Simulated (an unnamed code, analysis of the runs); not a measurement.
# Scatterers in a linear Se chain, part 4 of 5

Wanted: T(E), conductance and thermopower of the chain with each of a few defects.

unnamed code; DFT LDA, plane waves, PAW; relaxation of a chain's period (the session's first sound run).

So far, transmission at the energy nearest the Fermi level, one spin: step 4 (the open system, 14 atoms, defect one atom moved sideways …) 2.97; step 7 (16 atoms, defect HH set into the chain) 0.868.

**9. Relaxation of the scattering region, 14 atoms, defect one Se replaced by Si**

This step: DFT LDA, plane waves, PAW; relaxation of a junction in a chain, ends held (unnamed code).

System of this step: linear Se chain, one Se replaced by Si. The cell holds 14 atoms: 13 Se and 1 Si. Its edges and angles: a = 7.500 Å, b = 7.500 Å, c = 32.538 Å, α = 90.0°, β = 90.0°, γ = 90.0°. Regions: held atoms, 7 atoms (7 Se); free atoms, 7 atoms (6 Se and 1 Si). Vacuum lies along a and b. The structure's axis is c.

7 atoms at the defect are free to relax, while 7 stay where the perfect chain has them, so that the ends still repeat as a lead.

input.yaml

```yaml
crystal:
  lattice:
    - [7.5, 0.0, 0.0]
    - [0.0, 7.5, 0.0]
    - [0.0, 0.0, 32.5381899415]
  atoms:
    - { symbol: Se, position: [0.5, 0.5, 0.0] }
    - { symbol: Se, position: [0.5, 0.5, 0.071784197] }
    - { symbol: Se, position: [0.5, 0.5, 0.143568395] }
    - { symbol: Se, position: [0.5, 0.5, 0.215352592] }
    - { symbol: Se, position: [0.5, 0.5, 0.28713679] }
    - { symbol: Se, position: [0.5, 0.5, 0.358920987] }
    - { symbol: Se, position: [0.5, 0.5, 0.430705185] }
    - { symbol: Si, position: [0.5, 0.5, 0.5] }
    - { symbol: Se, position: [0.5, 0.5, 0.569294815] }
    - { symbol: Se, position: [0.5, 0.5, 0.641079013] }
    - { symbol: Se, position: [0.5, 0.5, 0.71286321] }
    - { symbol: Se, position: [0.5, 0.5, 0.784647408] }
    - { symbol: Se, position: [0.5, 0.5, 0.856431605] }
    - { symbol: Se, position: [0.5, 0.5, 0.928215803] }
kpoints:
  mp_grid: { grid: [1, 1, 2] }
scf:
  occupations: { method: fermi_dirac, width: 0.05 }
hamiltonian:
  xc: lda
relax:
  constraints: [{ sites: [0, 1, 2, 3, 11, 12, 13] }]
  f_tol: 0.03
  max_steps: 40
```

On the command line:

```sh
> dft run input.yaml --threads 4 --pin off --max-ram 8192MiB --backend cpu --events-out ev --progress --plain --runs-dir out
```

Numbers of over 12 decimals in the logs are rounded to 6 here.

The log of the run:

```text
[...]
Crystal: 14 atoms, lattice volume = 1830.273 Å³
Basis set: ecut = 420 eV, 35781 PW (Γ)
Bands: 128, of which v1, the nominal top of the filled ones, is band 106 counted from 1 (105 counted from 0)
Symmetry: 16 space group operations
[...]
k-points: 2
[...]
SCF iter   1: F=—  HF=-70578.985866 eV  |F-HF|=—  |Δ(HF+E_count)|=         —  Δρ=4.58e-3  dr2=8.79e-1  ethr=1.77e-3  ⟨swp⟩=6.0  Hψ=973  notcnv=0  defer=12
[...]
SCF iter   7: F=-70578.822893 eV  HF=-70578.822896 eV  |F-HF|=3.34e-6  |Δ(HF+E_count)|=   5.22e-6  Δρ=8.91e-6  dr2=4.65e-6  ethr=1.06e-8  ⟨swp⟩=4.0  Hψ=886  notcnv=0
SCF 1 converged in 7 iterations: F = -70578.822893 eV  dr2 = 4.65e-6
[...]
relax step   1: F+E_penalty+E_count = -70578.82289305 eV  Δ(F+E_penalty+E_count) = +0.000e0 eV  max|allowed force component| = 1.635e0 eV/Å  Δτ_max = 0.0000 Å  (7 SCF iters, dr2 threshold 2.25e-5 eV, accepted)
[...]
SCF iter   5: F=-70579.007570 eV  HF=-70579.007607 eV  |F-HF|=3.67e-5  |Δ(HF+E_count)|=   4.58e-5  Δρ=2.65e-5  dr2=4.13e-5  ethr=4.72e-8  ⟨swp⟩=3.0  Hψ=882  notcnv=0
SCF 2 converged in 5 iterations: F = -70579.007570 eV  dr2 = 4.13e-5
[...]
relax step   2: F+E_penalty+E_count = -70579.00757038 eV  Δ(F+E_penalty+E_count) = -1.847e-1 eV  max|allowed force component| = 1.051e0 eV/Å  Δτ_max = 0.0440 Å  (5 SCF iters, dr2 threshold 1.00e-4 eV, accepted)
SCF iter   1: F=—  HF=-70579.210665 eV  |F-HF|=—  |Δ(HF+E_count)|=         —  Δρ=2.15e-3  dr2=1.55e-1  ethr=2.78e-3  ⟨swp⟩=4.0  Hψ=510  notcnv=0  defer=7
[...]
SCF iter   6: F=-70579.171513 eV  HF=-70579.171530 eV  |F-HF|=1.65e-5  |Δ(HF+E_count)|=   4.41e-5  Δρ=2.44e-5  dr2=2.54e-5  ethr=3.26e-8  ⟨swp⟩=3.0  Hψ=920  notcnv=0
SCF 3 converged in 6 iterations: F = -70579.171513 eV  dr2 = 2.54e-5
relax step   3: F+E_penalty+E_count = -70579.17151325 eV  Δ(F+E_penalty+E_count) = -1.639e-1 eV  max|allowed force component| = 3.433e-1 eV/Å  Δτ_max = 0.1279 Å  (6 SCF iters, dr2 threshold 6.91e-5 eV, accepted)
[...]
relax step   4: F+E_penalty+E_count = -70579.18595288 eV  Δ(F+E_penalty+E_count) = -1.444e-2 eV  max|allowed force component| = 6.891e-2 eV/Å  Δτ_max = 0.0459 Å  (6 SCF iters, dr2 threshold 1.26e-5 eV, accepted)
SCF iter   1: F=—  HF=-70579.187702 eV  |F-HF|=—  |Δ(HF+E_count)|=         —  Δρ=1.48e-4  dr2=1.29e-3  ethr=9.61e-6  ⟨swp⟩=2.0  Hψ=419  notcnv=0  defer=19
[...]
SCF iter   7: F=-70579.187016 eV  HF=-70579.187016 eV  |F-HF|=3.41e-8  |Δ(HF+E_count)|=  8.59e-10  Δρ=9.59e-7  dr2=4.27e-8  ethr=4.72e-11  ⟨swp⟩=4.0  Hψ=755  notcnv=0
SCF 5 converged in 7 iterations: F = -70579.187016 eV  dr2 = 4.27e-8
relax step   5: F+E_penalty+E_count = -70579.18701612 eV  Δ(F+E_penalty+E_count) = -1.063e-3 eV  max|allowed force component| = 2.138e-3 eV/Å  Δτ_max = 0.0085 Å  (7 SCF iters, accepted)
SCF converged after 7 iterations
Free energy (F): -70579.187016 eV
[...]
Internal energy: -70579.061781 eV  (E = F + TS)
E sigma→0 (E₀):  -70579.124398 eV
Entropy (-TS):   -0.125236 eV (-8.945 meV/atom)
Fermi energy:    -3.038325 eV
[...]
--- Forces (eV/Å), atoms counted from 1 ---
  atom   1  Se     0.00000000    -0.00000000     0.00000000
  atom   2  Se     0.00000000     0.00000000    -0.43058865
  atom   3  Se     0.00000000     0.00000000     0.51183376
  atom   4  Se     0.00000000     0.00000000    -0.53425432
  atom   5  Se     0.00000000    -0.00000000    -0.00052799
  atom   6  Se     0.00000000     0.00000000     0.00213830
  atom   7  Se     0.00000000    -0.00000000     0.00149657
  atom   8  Si    -0.00000000     0.00000000     0.00000000
  atom   9  Se     0.00000000     0.00000000    -0.00149657
  atom  10  Se    -0.00000000     0.00000000    -0.00213830
  atom  11  Se     0.00000000     0.00000000     0.00052799
  atom  12  Se     0.00000000    -0.00000000     0.53425432
  atom  13  Se     0.00000000     0.00000000    -0.51183376
  atom  14  Se     0.00000000     0.00000000     0.43058865
  max |Σ_I F_I| component: 5.55e-17 eV/Å
--- Relaxed structure (5 steps of the walk, 5 accepted, 0 SCFs on fresh bases) ---
  F+E_penalty+E_count = -70579.18701612 eV   max|allowed force component| = 2.138e-3 eV/Å
  atoms:
    - { symbol: Se, position: [0.5, 0.5, 0.0] }
    - { symbol: Se, position: [0.5, 0.5, 0.071784197] }
    - { symbol: Se, position: [0.5, 0.5, 0.143568395] }
    - { symbol: Se, position: [0.5, 0.5, 0.215353] }
    - { symbol: Se, position: [0.5, 0.5, 0.286837] }
    - { symbol: Se, position: [0.5, 0.5, 0.355455] }
    - { symbol: Se, position: [0.5, 0.5, 0.435541] }
    - { symbol: Si, position: [0.5, 0.5, 0.5] }
    - { symbol: Se, position: [0.5, 0.5, 0.564459] }
    - { symbol: Se, position: [0.5, 0.5, 0.644545] }
    - { symbol: Se, position: [0.5, 0.5, 0.713163] }
    - { symbol: Se, position: [0.5, 0.5, 0.784647408] }
    - { symbol: Se, position: [0.5, 0.5, 0.856431605] }
    - { symbol: Se, position: [0.5, 0.5, 0.928215803] }
```

The job ended after 26 s (4 threads of Arm Neoverse V1, shared host; peak memory 2.3 GiB).

Step by step:

```csv
step,energy less that of the first step (eV),largest force component (eV/Å)
1,0.0000,1.6351
2,-0.1847,1.0514
3,-0.3486,0.3433
4,-0.3631,0.0689
5,-0.3641,0.0021
```

Forces are held to the 16 operations that the run works with; a distortion that breaks them can't arise in this run.

The atoms that moved most (Å):

```csv
atom,dx,dy,dz,length
Se9,0.000,0.000,-0.157,0.157
Se7,0.000,0.000,0.157,0.157
Se6,0.000,0.000,-0.113,0.113
Se10,0.000,0.000,0.113,0.113
Se11,0.000,0.000,0.010,0.010
Se5,0.000,0.000,-0.010,0.010
```

Numbers from this step:

```yaml
energy_at_zero_smearing: -70579.1244 eV
```

The largest force component on a free atom ends at 0.002 eV/Å, under the limit of 0.03. Si ends nearest to Se at 2.10 Å and Se at 2.10 Å.

**10. Transmission between the leads, 14 atoms, defect one Se replaced by Si**

This step: DFT LDA, plane waves, PAW; transmission of a junction in a chain (unnamed code).

The transmission is computed for this geometry in the same way.

input.yaml

```yaml
crystal:
  lattice:
    - [7.5, 0.0, 0.0]
    - [0.0, 7.5, 0.0]
    - [0.0, 0.0, 32.5381899415]
  atoms:
    - { symbol: Se, position: [0.5, 0.5, 0.0] }
    - { symbol: Se, position: [0.5, 0.5, 0.071784197] }
    - { symbol: Se, position: [0.5, 0.5, 0.143568395] }
    - { symbol: Se, position: [0.5, 0.5, 0.215352592] }
    - { symbol: Se, position: [0.5, 0.5, 0.2868368834] }
    - { symbol: Se, position: [0.5, 0.5, 0.3554548022] }
    - { symbol: Se, position: [0.5, 0.5, 0.4355406499] }
    - { symbol: Si, position: [0.5, 0.5, 0.5] }
    - { symbol: Se, position: [0.5, 0.5, 0.5644593501] }
    - { symbol: Se, position: [0.5, 0.5, 0.6445451978] }
    - { symbol: Se, position: [0.5, 0.5, 0.7131631166] }
    - { symbol: Se, position: [0.5, 0.5, 0.784647408] }
    - { symbol: Se, position: [0.5, 0.5, 0.856431605] }
    - { symbol: Se, position: [0.5, 0.5, 0.928215803] }
kpoints:
  mp_grid: { grid: [1, 1, 4] }
scf:
  occupations: { method: fermi_dirac, width: 0.05 }
hamiltonian:
  xc: lda
output:
  transmission:
    e_range: [-2, 2]
    de: 0.035
    kmesh: [1, 1]
    reduced_basis: true
    leads: [[13, 0]]
  dos: { projected: true, e_range: [-4, 3] }
  write_potential: true
  write_density: true
  volumetric_format: npy
```

The log of the run:

```text
[...]
Crystal: 14 atoms, lattice volume = 1830.273 Å³
Basis set: ecut = 420 eV, 35781 PW (Γ)
Bands: 128, of which v1, the nominal top of the filled ones, is band 106 counted from 1 (105 counted from 0)
Symmetry: 16 space group operations
[...]
k-points: 3 of 4
[...]
SCF iter   1: F=—  HF=-70579.283088 eV  |F-HF|=—  |Δ(HF+E_count)|=         —  Δρ=4.49e-3  dr2=1.59e0  ethr=1.77e-3  ⟨swp⟩=6.0  Hψ=1496  notcnv=0  defer=14
[...]
SCF iter  12: F=-70579.158304 eV  HF=-70579.158304 eV  |F-HF|=2.76e-8  |Δ(HF+E_count)|=   3.73e-8  Δρ=6.22e-7  dr2=3.49e-8  ethr=4.72e-11  ⟨swp⟩=12.7  Hψ=1389  notcnv=0
SCF 1 converged in 12 iterations: F = -70579.158304 eV  dr2 = 3.49e-8
[...]
transmission: 41 of 246 steps passed
transmission: 82 of 246 steps passed
[...]
transmission: 246 of 246 steps passed
[...]
SCF converged after 12 iterations
Free energy (F): -70579.158304 eV
[...]
Internal energy: -70579.028046 eV  (E = F + TS)
E sigma→0 (E₀):  -70579.093175 eV
Entropy (-TS):   -0.130258 eV (-9.304 meV/atom)
Fermi energy:    -3.008241 eV
[...]
--- Band table (eV) ---
  k-point 0: bands = [... 102 lower, -3.9890, -3.4251, -3.4251, -3.1355, -3.0419, -3.0419, -2.4815, -2.4815, ... 18 higher]
  k-point 1: bands = [... 102 lower, -4.0685, -3.4899, -3.4899, -2.9783, -2.9783, -2.8315, -2.5251, -2.5251, ... 18 higher]
  k-point 2: bands = [... 102 lower, -4.0000, -3.5532, -3.5532, -2.9159, -2.9159, -2.5732, -2.5732, -2.4848, ... 18 higher]
--- Transmission ---
  basis      : 497 plane waves across, 41 finite elements along
  points     : 1, standing for a mesh of 1 x 1
[...]
filled         : 67.5 meV over the level at which it is neutral
    channels       : 3.000000e0 a spin
[...]
junction   : crystal 0 to crystal 0, 0.47 to 30.67 Å
    transmission   : 7.181206e-1 a spin
[...]
conductance    : 9.8839e13 S/m² at 300 K (9.8840e13 on every other energy)
[...]
resistance     : 7.6976e-3 Ω µm² beyond half of each lead's own
```

Run time: 42 s. Hardware: 4 threads; peak memory 3.3 GiB; 2.6 min of CPU time.

This step gave:

```yaml
energy_at_zero_smearing: -70579.0932 eV
transmission_at_the_energy_nearest_the_fermi_level_one_spin: 0.7181
step_of_the_lead_s_hamiltonian: 13.6 meV
conductance_of_the_junction: 0.7176 G₀
```

Table of transmission, one spin by energy, zero at the Fermi level:

```csv
energy (eV),"transmission, one spin"
-2.000,1.58
-1.895,1.90
-1.790,2.28
-1.720,2.38
-1.685,2.33
-1.615,2.06
-1.510,1.52
-1.405,1.12
-1.300,0.880
-1.195,0.741
-1.090,0.659
-0.985,0.610
-0.915,0.591
-0.810,0.575
-0.705,0.572
-0.600,0.580
-0.495,0.596
-0.390,0.621
-0.285,0.650
-0.215,0.670
-0.110,0.698
-0.005,0.718
0.100,0.726
0.205,0.721
0.310,0.707
0.415,0.691
0.485,0.681
0.590,0.671
0.695,0.664
0.800,0.657
0.905,0.629
1.010,0.625
1.115,0.669
1.185,0.701
1.290,0.751
1.395,0.804
1.500,0.856
1.605,0.906
1.710,0.949
1.815,0.981
1.885,0.994
```

Open channels of the lead, one spin against energy, zero at the Fermi level:

```csv
energy (eV),"open channels of the lead, one spin"
-2.00,3
-1.90,3
-1.79,3
-1.69,3
-1.58,3
-1.48,3
-1.37,3
-1.23,3
-1.12,3
-1.02,3
-0.92,3
-0.81,3
-0.70,3
-0.60,3
-0.49,3
-0.39,3
-0.28,3
-0.18,3
-0.07,3
-0.01,3
0.07,3
0.17,3
0.28,3
0.38,3
0.48,3
0.59,3
0.69,3
0.80,3
0.91,3
1.01,1
1.11,1
1.22,1
1.36,1
1.47,1
1.57,1
1.68,1
1.78,1
1.89,1
1.99,1
```

Projected DOS an atom over height of the atomic layer and energy from the Fermi level. Layers: Se Se Se Se Se Se Se Si Se Se Se Se Se Se (hydrogen named only where alone); broadened by a Gaussian of 0.15 eV, since few k-points sample the long cell.

Values in states/eV, 22 rows by 14 columns, each cell a mean:
```
0.17 0.09 0.16 0.10 0.13 0.11 0.19 0.34 0.19 0.11 0.13 0.10 0.16 0.09
0.38 0.32 0.32 0.19 0.16 0.10 0.11 0.20 0.11 0.10 0.16 0.19 0.32 0.32
1.41 1.37 1.19 0.82 0.52 0.31 0.04 0.09 0.04 0.31 0.52 0.82 1.19 1.37
0.77 1.03 1.26 1.36 1.07 0.80 0.10 0.16 0.10 0.80 1.07 1.36 1.26 1.03
0.32 0.63 0.89 1.30 1.19 1.01 0.16 0.28 0.16 1.01 1.19 1.30 0.89 0.63
1.22 0.97 0.29 0.77 1.30 1.45 0.24 0.40 0.24 1.45 1.30 0.77 0.29 0.97
0.89 0.78 0.26 0.45 0.92 1.13 0.19 0.31 0.19 1.13 0.92 0.45 0.26 0.78
0.10 0.88 1.11 0.15 0.53 1.21 0.22 0.18 0.22 1.21 0.53 0.15 1.11 0.88
0.10 0.68 0.93 0.13 0.40 0.97 0.17 0.14 0.17 0.97 0.40 0.13 0.93 0.68
0.99 0.24 0.69 0.71 0.14 0.73 0.40 0.12 0.40 0.73 0.14 0.71 0.69 0.24
1.67 0.37 1.07 1.20 0.23 1.16 0.64 0.27 0.64 1.16 0.23 1.20 1.07 0.37
0.72 0.75 0.59 0.93 0.43 0.70 1.25 0.27 1.25 0.70 0.43 0.93 0.59 0.75
0.44 1.18 0.46 1.13 0.54 0.71 2.10 0.24 2.10 0.71 0.54 1.13 0.46 1.18
0.42 1.00 0.42 0.97 0.39 0.75 1.84 0.21 1.84 0.75 0.39 0.97 0.42 1.00
1.02 0.55 0.87 0.87 0.50 0.80 1.23 0.59 1.23 0.80 0.50 0.87 0.87 0.55
1.29 0.71 1.26 0.98 0.73 0.97 1.99 1.64 1.99 0.97 0.73 0.98 1.26 0.71
0.68 1.35 1.69 0.74 0.88 1.12 2.30 1.98 2.30 1.12 0.88 0.74 1.69 1.35
1.27 1.70 1.45 0.44 1.07 1.12 0.89 0.71 0.89 1.12 1.07 0.44 1.45 1.70
2.46 1.91 1.05 1.32 2.39 1.19 0.31 0.18 0.31 1.19 2.39 1.32 1.05 1.91
1.23 1.21 1.52 2.64 3.21 1.23 0.36 0.16 0.36 1.23 3.21 2.64 1.52 1.21
0.38 0.38 0.49 0.80 0.88 0.38 0.28 0.16 0.28 0.38 0.88 0.80 0.49 0.38
0.16 0.14 0.13 0.16 0.16 0.13 0.21 0.15 0.21 0.13 0.16 0.16 0.13 0.14
```
Columns: height of the atomic layer (Å) from 0 to 30.2 (not evenly spaced); rows upwards: energy from the Fermi level (eV) from -3.98 to 1.47.

The conductance is 0.718 G₀, with 3 channels a spin open in the lead. The lead's Hamiltonian steps by 13.6 meV, which the program lets pass, though it counts in the error estimate.

**11. Conductance and thermopower from T(E), 14 atoms**

This step: Landauer integrals over the computed T(E), interpolated linearly between its energies (analysis of the runs above).

Numbers from this step:

| Quantity | Value |
| --- | --- |
| conductance at 300 K, interpolated from T(E) | 0.7174 G₀ |
| thermopower at 300 K | -1.282 μV/K |
| Lorenz number over L0 | 0.9941 |

T(E) held rigid; rough near sharp steps of T(E). Conductance at 300 K against shift of the leads' level:

```csv
shift of the leads' level (eV),conductance at 300 K (G₀)
-1.65,2.18
-1.55,1.73
-1.45,1.29
-1.40,1.12
-1.30,0.891
-1.20,0.752
-1.10,0.669
-1.05,0.640
-0.95,0.602
-0.85,0.581
-0.75,0.573
-0.65,0.576
-0.60,0.581
-0.50,0.596
-0.40,0.619
-0.30,0.646
-0.20,0.674
-0.15,0.688
-0.05,0.710
0.05,0.722
0.15,0.724
0.20,0.720
0.30,0.709
0.40,0.694
0.50,0.680
0.60,0.670
0.65,0.667
0.75,0.660
0.85,0.645
0.95,0.618
1.05,0.642
1.10,0.663
1.20,0.708
1.30,0.756
1.40,0.806
1.45,0.831
1.55,0.880
1.65,0.924
```

T(E) held rigid; rough near sharp steps of T(E). Table of thermopower at 300 K by shift of the leads' level:

shift of the leads' level (eV), thermopower at 300 K (μV/K) and a bar from the least value:
```
    -1.65       11.2 ###################
    -1.55       20.2 #############################
    -1.45       20.9 ##############################
    -1.40       19.3 ############################
    -1.30       14.7 #######################
    -1.20       10.5 ##################
    -1.10        7.1 ##############
    -1.05        5.8 ############
    -0.95        3.5 ##########
    -0.85        1.7 ########
    -0.75        0.3 ######
    -0.65       -0.9 #####
    -0.60       -1.5 ####
    -0.50       -2.4 ###
    -0.40       -3.0 ##
    -0.30       -3.2 ##
    -0.20       -3.0 ##
    -0.15       -2.7 ##
    -0.05       -1.8 ####
     0.05       -0.7 #####
     0.15        0.4 ######
     0.20        0.9 #######
     0.30        1.4 #######
     0.40        1.5 #######
     0.50        1.3 #######
     0.60        0.9 #######
     0.65        0.7 ######
     0.75        1.0 #######
     0.85        2.8 #########
     0.95        0.6 ######
     1.05       -4.3 #
     1.10       -4.7 
     1.20       -4.8 
     1.30       -4.8 
     1.40       -4.5 
     1.45       -4.4 #
     1.55       -3.9 #
     1.65       -3.3 ##
```

The two levels move by half the bias each and T(E) is held rigid. The current from the zero-bias T(E) by bias:

```csv
bias (V),current from the zero-bias T(E) (μA)
0.000,0
0.100,5.56
0.200,11.1
0.300,16.6
0.400,22.0
0.500,27.4
0.600,32.7
0.700,37.9
0.800,43.0
0.900,48.0
1.000,53.0
1.100,57.9
1.200,62.8
1.300,67.6
1.400,72.4
1.500,77.2
1.600,82.0
1.700,86.8
1.800,91.5
1.900,96.2
2.000,101
```

The thermopower is -1.28 μV/K. The Lorenz ratio is 0.99, where the Wiedemann-Franz law gives 1. Moving the level by up to 0.1 eV either way gives -2.3 to -0.13 μV/K.

(Continued in part 5 of 5.)

[Logs are printed without paths, hosts, clocks, repeated set-up lines and the standing remarks that a program may print on its own settings, such as how far it seeks lower states.]

[Hosts, paths, dates, database ids (printed as entryN), source tags and the programs' standing remarks are cut or masked in the printed files.]
